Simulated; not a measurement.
# Slab bands of 1T-HfTe2, 3 layers, part 2 of 3

Wanted: the bands of 1T-HfTe2, 3 layers, and its levels against the vacuum.

Plane-wave DFT, PBEsol-D3(BJ), built-in PAW (the session's first sound run).

So far. Step 2 (Relaxation): The lattice constant a goes from 3.970 to 3.793 Å.

**3. Bands and layer weights**

This step: plane-wave DFT, PBEsol, built-in PAW.

Projections on the atoms tell how each level spreads over the atomic layers. In a slab this thin or layered, weight on the outer layers doesn't make a level a surface state.

The cell differs from the one that the last finished run ended in (c 66.979 → 33.484 Å).

input.yaml reads:

```yaml
crystal:
  lattice:
    - [3.7932758971, 0.0, 0.0]
    - [-1.8966379485, 3.2850732904, 0.0]
    - [0.0, 0.0, 33.4835124808]
  atoms:
    - { symbol: Te, position: [0.6666666667, 0.3333333333, 0.2538562824] }
    - { symbol: Hf, position: [0.0, 0.0, 0.3081147264] }
    - { symbol: Te, position: [0.3333333333, 0.6666666667, 0.3619516308] }
    - { symbol: Te, position: [0.6666666667, 0.3333333333, 0.4461707347] }
    - { symbol: Hf, position: [0.0, 0.0, 0.5] }
    - { symbol: Te, position: [0.3333333333, 0.6666666667, 0.5538292653] }
    - { symbol: Te, position: [0.6666666667, 0.3333333333, 0.6380483692] }
    - { symbol: Hf, position: [0.0, 0.0, 0.6918852736] }
    - { symbol: Te, position: [0.3333333333, 0.6666666667, 0.7461437176] }
kpoints:
  mp_grid: { grid: [12, 12, 1] }
  band_path:
    path: [[0, 0, 0], [0.5, 0, 0], [0.33333333, 0.33333333, 0], [0, 0, 0]]
    npoints: 24
hamiltonian:
  xc: pbesol
scf:
  occupations: { method: fermi_dirac, width: 0.05 }
  convergence: { dr2_threshold: 1.0e-09 }
efield:
  axis: 3
  dipole_correction: true
  ramp_position: 0.97
  ramp_width: 0.06
output:
  fatbands: true
  dos: { projected: true, e_range: [-8, 5] }
  write_potential: true
  write_density: true
  volumetric_format: npy
  elf: true
```

On the command line:

```sh
$ dft run input.yaml --threads 4 --pin off --max-ram 6144MiB --backend cpu --events-out ev --progress --plain --runs-dir out
```

Numbers of over 12 decimals in the logs are rounded to 6 here.

What it wrote:

```text
[...]
Crystal: 9 atoms, lattice volume = 417.244 Å³
Basis set: ecut = 420 eV, 8211 PW (Γ)
Bands: 105, of which v1, the nominal top of the filled ones, is band 87 counted from 1 (86 counted from 0)
Symmetry: 6 space group operations
k-points: 19 of 144 (time reversal used)
[...]
SCF iter   1: F=—  HF=-88210.232761 eV  |F-HF|=—  |Δ(HF+E_count)|=         —  Δρ=2.19e-3  dr2=3.73e-2  ethr=1.77e-3  p=0.000 e·Å  D=2.37e-14 V/Å  ΔV_dip=-0.00 eV  dr2_dipole=5.86e-7  V_vac-E_F(+/−)=4.77/4.77 eV  ⟨swp⟩=7.3  Hψ=7448  notcnv=0  defer=53
efield: sawtooth ramp at fractional position 0.9700 (set: `efield.ramp_position`, or a place that a band, a saddle search or an elastic batch's reference lends), width 0.0600; the density the first Hamiltonian is built on has a dipole p = 0.000 e·Å; the dipole correction subtracts the counter field D = 2.37e-14 V/Å, which shifts the + side's vacuum level by -0.00 eV against the − side's; the planar-averaged density in the ramp window peaks in size at 2.1e-5 e/Å³
[...]
SCF iter   2: F=—  HF=-88210.228570 eV  |F-HF|=—  |Δ(HF+E_count)|=   4.19e-3  Δρ=1.27e-3  dr2=1.61e-2  ethr=2.15e-5  p=-0.000 e·Å  D=-2.10e-5 V/Å  ΔV_dip=0.00 eV  dr2_dipole=3.56e-7  V_vac-E_F(+/−)=4.87/4.87 eV  ⟨swp⟩=3.0  Hψ=4170  notcnv=0  defer=157
[...]
SCF iter   9: F=-88210.222705 eV  HF=-88210.222705 eV  |F-HF|=1.02e-10  |Δ(HF+E_count)|=   2.94e-9  Δρ=1.69e-7  dr2=1.99e-10  ethr=1.00e-12  p=-0.000 e·Å  D=-2.04e-9 V/Å  ΔV_dip=0.00 eV  dr2_dipole=6.19e-16  V_vac-E_F(+/−)=4.80/4.80 eV  ⟨swp⟩=12.0  Hψ=7451  notcnv=0
SCF 1 converged in 9 iterations: F = -88210.222705 eV  dr2 = 1.99e-10
[...]
NSCF: frozen V_eff on 73 k-points
efield: sawtooth ramp at fractional position 0.9700 (kept from the solve that this one continues, or follows in the run), width 0.0600; the density the first Hamiltonian is built on has a dipole p = -0.000 e·Å; the dipole correction subtracts the counter field D = -2.04e-9 V/Å, which shifts the + side's vacuum level by +0.00 eV against the − side's; the planar-averaged density in the ramp window peaks in size at 3.9e-6 e/Å³
WARN: The output density's exchange-correlation potential varies sharply where the density is thin. Do not read a vacuum level from v_tot or v_xc, or from such a field of the output density. On a cell that repeats whose density bears no net charge and no dipole along the vacuum's axis use v_es (v_loc + v_h of the components); under efield.dipole_correction with no amplitude use v_es + v_field, which holds any externa [...]
SCF converged after 9 iterations
Free energy (F): -88210.222705 eV
[...]
Internal energy: -88210.201376 eV  (E = F + TS)
E sigma→0 (E₀):  -88210.212041 eV
Entropy (-TS):   -0.021329 eV (-2.370 meV/atom)
Fermi energy:    5.523967 eV
Dipole field:    D = -0.000000 V/Å  (p = -0.000000 e·Å, saw-weighted, corrected)
Work function:   Φ+ = 4.7976 eV   Φ− = 4.7976 eV
Levels:          The Fermi level and band energies are counted from a zero that moves with the ramp; work functions are not
[...]
--- Band table (eV; the first three rows and the last of 19) ---
  k-point 0: bands = [... 83 lower, 6.2222, 6.2663, 6.2663, 6.3934, 6.3934, 6.6265, 6.6265, 6.6815, ... 14 higher]
  k-point 1: bands = [... 83 lower, 5.4542, 5.5695, 5.7959, 5.9074, 6.2960, 6.6369, 6.6631, 6.9939, ... 14 higher]
  k-point 2: bands = [... 83 lower, 5.0279, 5.1781, 5.2689, 5.3915, 6.1222, 6.3460, 6.4111, 7.1642, ... 14 higher]
  k-point 18: bands = [... 83 lower, 3.2775, 3.2775, 3.4771, 3.4771, 7.3324, 7.3324, 7.4162, 7.5133, ... 14 higher]
```

It took 4.8 min on 4 threads of Arm Neoverse N1, shared host; peak memory 2.5 GiB.

Numbers from this step:

- energy at zero smearing: -88210.2120 eV
- work function, upper face: 4.798 eV

The density of states has structure finer than the step of the table below, so its rows give means over 0.5 eV, whole bins alone (the curve runs from -8 to 2 eV). Peaks (eV: height): -4.09: 19.9, -2.88: 17.8, -2.72: 11.3, -2.53: 16.2, -2.36: 11.7, -1.97: 13.0, -1.87: 15.4.

Density of states against energy, zero at the Fermi level; means over each step:

```tsv
energy (eV)	density of states (states/eV a cell)
-6.0	0
-5.5	1.47
-5.0	4.92
-4.5	6.22
-4.0	6.19
-3.5	4.70
-3.0	7.23
-2.5	11.0
-2.0	11.6
-1.5	8.66
-1.0	5.38
-0.5	2.82
0.0	2.44
0.5	4.11
1.0	4.63
1.5	3.90
```

Projected DOS per atom over height of the atomic layer and energy from the Fermi level. Layers: Te Hf Te Te Hf Te Te Hf Te from below.

Values in states/eV, 22 rows by 9 columns, each cell a mean:
```
0.32 1.26 0.29 0.26 1.26 0.26 0.29 1.26 0.32
0.14 0.83 0.14 0.14 0.91 0.14 0.14 0.83 0.14
0.22 1.23 0.21 0.21 1.21 0.21 0.21 1.23 0.22
0.21 0.78 0.20 0.19 0.78 0.19 0.20 0.78 0.21
0.20 0.39 0.16 0.19 0.38 0.19 0.16 0.39 0.20
0.37 0.24 0.31 0.37 0.22 0.37 0.31 0.24 0.37
0.73 0.33 0.61 0.58 0.38 0.58 0.61 0.33 0.73
1.13 0.58 0.95 0.91 0.63 0.91 0.95 0.58 1.13
1.48 1.23 1.39 1.29 1.27 1.29 1.39 1.23 1.48
1.31 1.11 1.22 1.17 1.07 1.17 1.22 1.11 1.31
1.07 0.84 1.12 1.28 0.90 1.28 1.12 0.84 1.07
0.94 0.47 0.52 0.62 0.38 0.62 0.52 0.47 0.94
0.83 0.38 0.49 0.50 0.29 0.50 0.49 0.38 0.83
0.79 0.47 0.82 0.63 0.39 0.63 0.82 0.47 0.79
0.43 0.55 1.11 1.10 0.53 1.10 1.11 0.55 0.43
0.26 0.43 0.68 0.66 0.52 0.66 0.68 0.43 0.26
0.06 0.10 0.17 0.26 0.24 0.26 0.17 0.10 0.06
0.00 0.00 0.00 0.00 0.00 0.00 0.00 0.00 0.00
0.00 0.00 0.00 0.00 0.00 0.00 0.00 0.00 0.00
0.00 0.00 0.00 0.00 0.00 0.00 0.00 0.00 0.00
0.00 0.00 0.00 0.00 0.00 0.00 0.00 0.00 0.00
0.00 0.00 0.00 0.00 0.00 0.00 0.00 0.00 0.00
```
Columns: height of the atomic layer (Å) from 8.5 to 25.0 (not evenly spaced); rows upwards: energy from the Fermi level (eV) from -7.96 to 1.95.

Shares of the projected weight; 9 atomic layers. The electronic bands at the labelled points (eV, zero at the Fermi level):

```tsv
point	band 84	band 85	band 86	band 87	band 88	band 89	band 90	band 91
Γ	0.70	0.74	0.74	0.87	0.87	1.10	1.10	1.16
halfway	-0.86	-0.66	-0.59	-0.46	0.26	0.43	0.51	1.86
M	-1.22	-1.13	-0.78	-0.56	-0.30	-0.09	-0.04	2.98
halfway	-2.03	-2.02	-1.89	-1.55	0.68	0.99	1.26	2.53
K	-2.25	-2.25	-2.05	-2.05	1.81	1.81	1.89	1.99
halfway	-1.70	-1.39	-1.04	-0.85	0.92	1.06	1.22	1.58
Γ	0.70	0.74	0.74	0.87	0.87	1.10	1.10	1.16
```

Of the projections kept (top two layers, bottom two layers, interior), the largest for each band there; the rest of the weight can lie on other orbitals:

```tsv
point	band 84	band 85	band 86	band 87	band 88	band 89	band 90	band 91
Γ	interior 0.38	interior 0.50	interior 0.50	interior 0.64	interior 0.64	interior 0.92	interior 0.92	top two layers 0.50
M	interior 0.66	interior 0.66	interior 0.46	interior 0.70	interior 0.46	top two layers 0.41	interior 0.60	interior 1.00
K	bottom two layers 0.45	top two layers 0.45	interior 0.58	interior 0.58	interior 0.52	interior 0.52	interior 0.72	top two layers 0.50
Γ	interior 0.38	interior 0.50	interior 0.50	interior 0.64	interior 0.64	interior 0.92	interior 0.92	top two layers 0.50
```

Surface states, by row:

```tsv
point	level (eV from the Fermi level)	share on the top two layers	share on the bottom two layers
Γ	-1.763	0.3742	0.3742
Γ	-1.763	0.3742	0.3742
Γ	1.158	0.4974	0.4974
Γ	1.158	0.4974	0.4974
Γ	1.161	0.4579	0.4579
Γ	1.161	0.4579	0.4579
K	1.989	0.4972	0.4972
M	-2.449	0.3833	0.3833
M	-0.088	0.4079	0.4079
```

ELF in the ca plane at fractional y = 0.000, with atoms of Hf within 0.2 Å of it. It is the smooth field of the valence electrons, not physical close to the nuclei.

Values, 6 rows by 16 columns, each cell a mean:
```
0.00 0.00 0.00 0.00 0.00 0.02 0.13 0.21 0.59 0.65 0.20 0.13 0.04 0.21 0.30 0.79
0.00 0.00 0.00 0.00 0.01 0.16 0.48 0.56 0.27 0.25 0.54 0.41 0.18 0.55 0.39 0.25
0.00 0.00 0.00 0.00 0.04 0.39 0.66 0.59 0.44 0.39 0.60 0.54 0.32 0.58 0.58 0.29
0.00 0.00 0.00 0.00 0.03 0.33 0.64 0.61 0.37 0.32 0.61 0.52 0.29 0.60 0.55 0.22
0.00 0.00 0.00 0.00 0.01 0.09 0.35 0.46 0.33 0.36 0.43 0.31 0.12 0.45 0.32 0.44
0.00 0.00 0.00 0.00 0.00 0.01 0.09 0.15 0.64 0.71 0.14 0.09 0.03 0.15 0.32 0.82
```
Columns run along c (16.0 Å, from fractional 0.04 to 0.52 of the cell), rows up along a (3.8 Å). Atoms in or near the plane, at fractional coordinates: Hf at (0.31, 0.00), Hf at (0.50, 0.00).

Valence density in the ca plane at fractional y = 0.000, with atoms of Hf within 0.2 Å of it. It is the smooth field of the valence electrons, not physical close to the nuclei.

Ten steps, logarithmic in the rise over the least value, from '0' (0 e/Å³) to '9' (30 e/Å³), each cell a mean:
```
00000000000000000000013798621000000000014898
00000000000000000000012466411000000000012565
00000000000000000001111122111110000001111122
00000000000000000011111100111111000011111000
00000000000000000011111000011111000111111000
00000000000000000011111000111111000111111000
00000000000000000011111111111111000011111111
00000000000000000000111344211100000000111343
00000000000000000000013687521000000000013687
00000000000000000000014799731000000000015899
```
Columns run along c (16.0 Å, from fractional 0.04 to 0.52 of the cell), rows up along a (3.8 Å). Atoms in or near the plane, at fractional coordinates: Hf at (0.31, 0.00), Hf at (0.50, 0.00).

Electrostatic potential energy in the ca plane at fractional y = 0.000, with atoms of Hf within 0.2 Å of it. With pseudopotentials it is smooth inside the atoms' cores, unlike the true potential.

Values in eV, 6 rows by 16 columns, each cell a mean:
```
 10  10  10  10  10  10   9   5 -24 -27   4   9  10   8  -9 -33
 10  10  10  10  10  10   8   5  -3  -4   4   7   9   6   2  -8
 10  10  10  10  10  10   4   0   6   6   0   3   7   0   4   6
 10  10  10  10  10  10   5   2   5   5   2   4   7   1   4   4
 10  10  10  10  10  10   8   5 -10 -12   5   8   9   7   0 -18
 10  10  10  10  10  10  10   5 -27 -29   3   9  10   8 -11 -33
```
Columns run along c (16.0 Å, from fractional 0.04 to 0.52 of the cell; values clipped at the 3rd and 97th percentile), rows up along a (3.8 Å). Atoms in or near the plane, at fractional coordinates: Hf at (0.31, 0.00), Hf at (0.50, 0.00).

The work function of the upper face is 4.80 eV.

**4. With spin-orbit coupling**

This step: plane-wave DFT, PBE, fully relativistic PAW with spin-orbit coupling.

Heavy atoms split their bands by spin-orbit coupling, so the bands are run again with fully relativistic files.

input.yaml, the sections that differ from step 3:

```yaml
hamiltonian:
  xc: pbe
  pseudopotentials: { kind: paw_fr }
magnetization:
  noncollinear: true
  spin_orbit: true
scf:
  occupations: { method: fermi_dirac, width: 0.05 }
  convergence: { dr2_threshold: 1.0e-08 }
output:
  fatbands: true
  write_potential: true
  write_density: true
  volumetric_format: npy
kpoints:
  mp_grid: { grid: [12, 12, 1] }
  band_path:
    path: [[0, 0, 0], [0.5, 0, 0], [0.33333333, 0.33333333, 0], [0, 0, 0]]
    npoints: 14
# crystal, efield: as in step 3
```

What it wrote:

```text
[...]
non-collinear run that drives no moment, with spin-orbit: no starting moment large enough to seed its density (crystal.atoms[].spin), no starting occupations that ask for one, no magnetisation constraint and no magnetic field, so the semilocal B_xc is pinned to zero
Crystal: 9 atoms, lattice volume = 417.244 Å³
Basis set: ecut = 420 eV, 8211 PW (Γ)
Bands: 210, of which v1, the nominal top of the filled ones, is band 174 counted from 1 (173 counted from 0)
Symmetry: 6 space group operations + 6 with time reversal
k-points: 19 of 144 (time reversal used)
Projection manifold: j_resolved (fully-relativistic pseudo-atomic orbitals)
[...]
SCF iter   1: F=—  HF=-89123.539084 eV  |F-HF|=—  |Δ(HF+E_count)|=         —  Δρ=2.07e-2  dr2=2.59e0  dr2_m=0.00e0 (ungated)  ethr=1.48e-3  |M|=0.00e0 ∫|m|=0.00e0 μB  |m|>n=0.0e0 m-floor=0.0e0 τ_xc=0.0e0  β_m=1.00  p=0.000 e·Å  D=8.63e-14 V/Å  ΔV_dip=-0.00 eV  dr2_dipole=7.59e-11  V_vac-E_F(+/−)=5.69/5.69 eV  ⟨swp⟩=5.2  Hψ=23230  notcnv=0
[...]
spin=Noncollinear: LDOS preconditioning applied to the charge; magnetization (m_x, m_y, m_z) channels mix plain (no charge-response kernel on spin).
SCF iter   2: F=—  HF=-89123.622422 eV  |F-HF|=—  |Δ(HF+E_count)|=   8.33e-2  Δρ=1.47e-2  dr2=2.70e0  dr2_m=0.00e0 (ungated)  ethr=1.48e-3  |M|=0.00e0 ∫|m|=0.00e0 μB  |m|>n=0.0e0 m-floor=0.0e0 τ_xc=0.0e0  β_m=0.80  p=0.000 e·Å  D=5.74e-6 V/Å  ΔV_dip=-0.00 eV  dr2_dipole=9.86e-8  V_vac-E_F(+/−)=3.97/3.97 eV  ⟨swp⟩=4.4  Hψ=10493  notcnv=0  defer=247
[...]
SCF iter  10: F=-89122.919419 eV  HF=-89122.919419 eV  |F-HF|=1.48e-9  |Δ(HF+E_count)|=   2.27e-9  Δρ=6.27e-7  dr2=2.39e-9  dr2_m=0.00e0 (ungated)  ethr=5.75e-12  |M|=0.00e0 ∫|m|=0.00e0 μB  |m|>n=0.0e0 m-floor=0.0e0 τ_xc=0.0e0  p=-0.000 e·Å  D=-1.98e-8 V/Å  ΔV_dip=0.00 eV  dr2_dipole=1.16e-12  V_vac-E_F(+/−)=4.62/4.62 eV  ⟨swp⟩=16.4  Hψ=18965  notcnv=0
SCF 1 converged in 10 iterations: F = -89122.919419 eV  dr2 = 2.39e-9
[...]
WARN: The input density's exchange-correlation potential varies sharply where the density is thin. Do not read a vacuum level from v_tot or v_xc, or from such a field of the output density. On a cell that repeats whose density bears no net charge and no dipole along the vacuum's axis use v_es (v_loc + v_h of the components); under efield.dipole_correction with no amplitude use v_es + v_field, which holds any external [...]
SCF converged after 10 iterations
the last check of whether an eigenvalue changes by more than its tolerance under the output density was not made (no_room)
Magnetization: |M| = 0.0000 μB,  M = (+0.0000, +0.0000, +0.0000) μB
Absolute magnetization: 0.0000 μB (∫|m|)
  site 0: m = (+0.0000, +0.0000, +0.0000) μB, |m| = 0.0000 μB  (R = 1.17 Å)
  site 1: m = (+0.0000, +0.0000, +0.0000) μB, |m| = 0.0000 μB  (R = 1.17 Å)
  site 2: m = (+0.0000, +0.0000, +0.0000) μB, |m| = 0.0000 μB  (R = 1.17 Å)
  site 3: m = (+0.0000, +0.0000, +0.0000) μB, |m| = 0.0000 μB  (R = 1.17 Å)
  site 4: m = (+0.0000, +0.0000, +0.0000) μB, |m| = 0.0000 μB  (R = 1.17 Å)
  site 5: m = (+0.0000, +0.0000, +0.0000) μB, |m| = 0.0000 μB  (R = 1.17 Å)
  site 6: m = (+0.0000, +0.0000, +0.0000) μB, |m| = 0.0000 μB  (R = 1.17 Å)
  site 7: m = (+0.0000, +0.0000, +0.0000) μB, |m| = 0.0000 μB  (R = 1.17 Å)
  site 8: m = (+0.0000, +0.0000, +0.0000) μB, |m| = 0.0000 μB  (R = 1.17 Å)
Free energy (F): -89122.919419 eV
[...]
Internal energy: -89122.896815 eV  (E = F + TS)
E sigma→0 (E₀):  -89122.908117 eV
Entropy (-TS):   -0.022604 eV (-2.512 meV/atom)
Fermi energy:    5.727925 eV
Dipole field:    D = -0.000001 V/Å  (p = -0.000002 e·Å, saw-weighted, corrected)
Work function:   Φ+ = 4.6242 eV   Φ− = 4.6242 eV
[...]
--- Band table (eV; the first three rows and the last of 19) ---
  k-point 0: bands = [... 170 lower, 6.4835, 6.4835, 6.7412, 6.7412, 6.7482, 6.7482, 6.7928, 6.7928, ... 32 higher]
  k-point 1: bands = [... 170 lower, 6.0202, 6.0202, 6.1327, 6.1327, 6.4683, 6.4683, 6.7923, 6.7923, ... 32 higher]
  k-point 2: bands = [... 170 lower, 5.4871, 5.4871, 5.6691, 5.6691, 6.2888, 6.2888, 6.5106, 6.5106, ... 32 higher]
  k-point 18: bands = [... 170 lower, 3.5766, 3.5766, 3.6262, 3.6262, 7.3879, 7.3879, 7.5497, 7.5497, ... 32 higher]
```

Wall time 30 min (4 threads); peak memory 5.8 GiB.

Numbers from this step:

| Property | Result |
| --- | --- |
| energy at zero smearing | -89122.9081 eV |
| work function, upper face | 4.624 eV |

Shares of the projected weight; 9 atomic layers. Electronic bands along the path, in eV, zero at the Fermi level:

```tsv
point	band 167	band 168	band 175	band 176	band 177	band 178	band 179	band 180
Γ	0.51	0.51	1.02	1.02	1.06	1.06	1.08	1.08
halfway	-1.00	-1.00	0.23	0.23	0.40	0.40	0.47	0.47
M	-1.49	-1.49	-0.33	-0.33	-0.11	-0.11	-0.07	-0.07
halfway	-2.15	-2.15	0.64	0.64	0.94	0.94	1.20	1.20
K	-2.32	-2.32	1.66	1.66	1.82	1.82	1.86	1.86
halfway	-1.79	-1.79	0.88	0.88	1.01	1.01	1.16	1.16
Γ	0.51	0.51	1.02	1.02	1.06	1.06	1.08	1.08
```

Of the projections kept (top two layers, bottom two layers, interior), the largest for each band there; the rest of the weight can lie on other orbitals:

```tsv
point	band 167	band 168	band 175	band 176	band 177	band 178	band 179	band 180
Γ	interior 0.48	interior 0.48	interior 0.74	interior 0.74	top two layers 0.44	top two layers 0.44	interior 0.90	interior 0.90
M	interior 0.72	interior 0.72	interior 0.44	interior 0.44	top two layers 0.38	top two layers 0.38	interior 0.60	interior 0.60
K	interior 0.45	interior 0.45	interior 0.54	interior 0.54	interior 0.79	interior 0.79	top two layers 0.35	bottom two layers 0.35
Γ	interior 0.48	interior 0.48	interior 0.74	interior 0.74	top two layers 0.44	top two layers 0.44	interior 0.90	interior 0.90
```

Surface states, by row:

```tsv
point	level (eV from the Fermi level)	share on the top two layers	share on the bottom two layers
Γ	-1.733	0.3865	0.3865
Γ	-1.733	0.3865	0.3865
Γ	1.065	0.4366	0.4366
Γ	1.065	0.4366	0.4366
Γ	1.114	0.3776	0.3775
Γ	1.114	0.3776	0.3775
Γ	1.139	0.4704	0.4704
Γ	1.139	0.4704	0.4704
K	1.923	0.5452	0.424
K	1.923	0.424	0.5452
M	-2.593	0.3836	0.3836
M	-2.593	0.3836	0.3836
M	-0.1056	0.3813	0.3813
M	-0.1056	0.3813	0.3813
```

The work function of the upper face is 4.62 eV.

(Continued in part 3 of 3.)

[Logs are printed without paths, hosts, clocks, repeated set-up lines and the standing remarks that a program may print on its own settings, such as how far it seeks lower states.]

[Hosts, paths, dates, database ids (printed as entryN), source tags and the programs' standing remarks are cut or masked in the printed files.]

[Maps of the electrostatic potential energy from the program leave out the sawtooth potential of an applied field or a dipole correction, so their vacuum need not be flat; planar profiles and work functions include it.]

[The density of states shown here was stored with 400 of the rows of the run's finer table, so its peaks can read low, often by over a quarter, or be missed, and its means over a window can be off by a tenth or more.]
